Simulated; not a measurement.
Consider 1 ML V on Pt(111), fcc site, 4 substrate layers, relaxed.

The cell holds 10 atoms: 8 Pt and 2 V. Its edges and angles: a = 2.773 Å, b = 5.546 Å, c = 23.000 Å, α = 90.0°, β = 90.0°, γ = 120.0°. Relaxed from a cell built as: pseudomorphic film on a typed substrate lattice, hard-sphere layer spacings, unrelaxed, 14 A of vacuum. Vacuum lies along c.

```xyz
10
Lattice="2.7731 0.0000 0.0000 -2.7731 4.8032 0.0000 0.0000 0.0000 22.9997" Properties=species:S:1:pos:R:3
Pt    0.0000    0.0000    6.8463
Pt   -1.3866    2.4016    6.8463
Pt    1.3866    0.8005    9.1953
Pt    0.0000    3.2021    9.1953
Pt    0.0000    1.6011   11.5424
Pt   -1.3866    4.0027   11.5424
Pt    0.0000    0.0000   13.9722
Pt   -1.3866    2.4016   13.9722
V     1.3866    0.8005   16.0290
V     0.0000    3.2021   16.0290
```

Method: PBE; plane-wave spin-polarised DFT, collinear, default PAW files, self-consistent single point. Settings: cutoff 420 eV, 16×8×1 k-mesh, Fermi-Dirac occupations, smearing width 0.1 eV, initial order antiferro q=(0,1/2,0) +-+--+-++-, supercell matrix ([1, 0, 0], [0, 2, 0], [0, 0, 1]), start orbitals atoms, starting moments 0.6 -0.6 0.6 -0.6 -0.6 0.6 -0.6 0.6 1.5 -1.5 μB. Functional: PBE.

**Question.** What does the calculation give for the site moment?

Opposed moments of equal size cancel, so the cell has no net moment. Symmetry leaves 5 kinds of site among the 10 atoms, and equivalent atoms carry values of equal size. Of the site moment by atom, the largest in size is 0.529 μB, on V9.

Site moment by atom:

```csv
atom,site moment (μB)
Pt1,-0.003
Pt2,0.003
Pt3,0.002
Pt4,-0.002
Pt5,0.010
Pt6,-0.010
Pt7,0.006
Pt8,-0.006
V9,0.529
V10,-0.529
```

[Logs and program files are shortened in this print: banners, set-up blocks, solver, clock and traceback lines can be left out without a mark of their own.]

Cost of the run (SCF, PBE, spin-polarised, VPt4, 10 atoms, k-mesh 16×8×1, cutoff 420 eV): 77 s of wall time on 4 threads of Arm Neoverse V1, shared host.

[Logs are printed without paths, hosts, clocks, repeated set-up lines and the standing remarks that a program may print on its own settings, such as how far it seeks lower states.]

[Hosts, paths, dates, database ids (printed as entryN), source tags and the programs' standing remarks are cut or masked in the printed files.]

[Where a cell is said to come from a database of computed structures, the database is the Materials Project.]
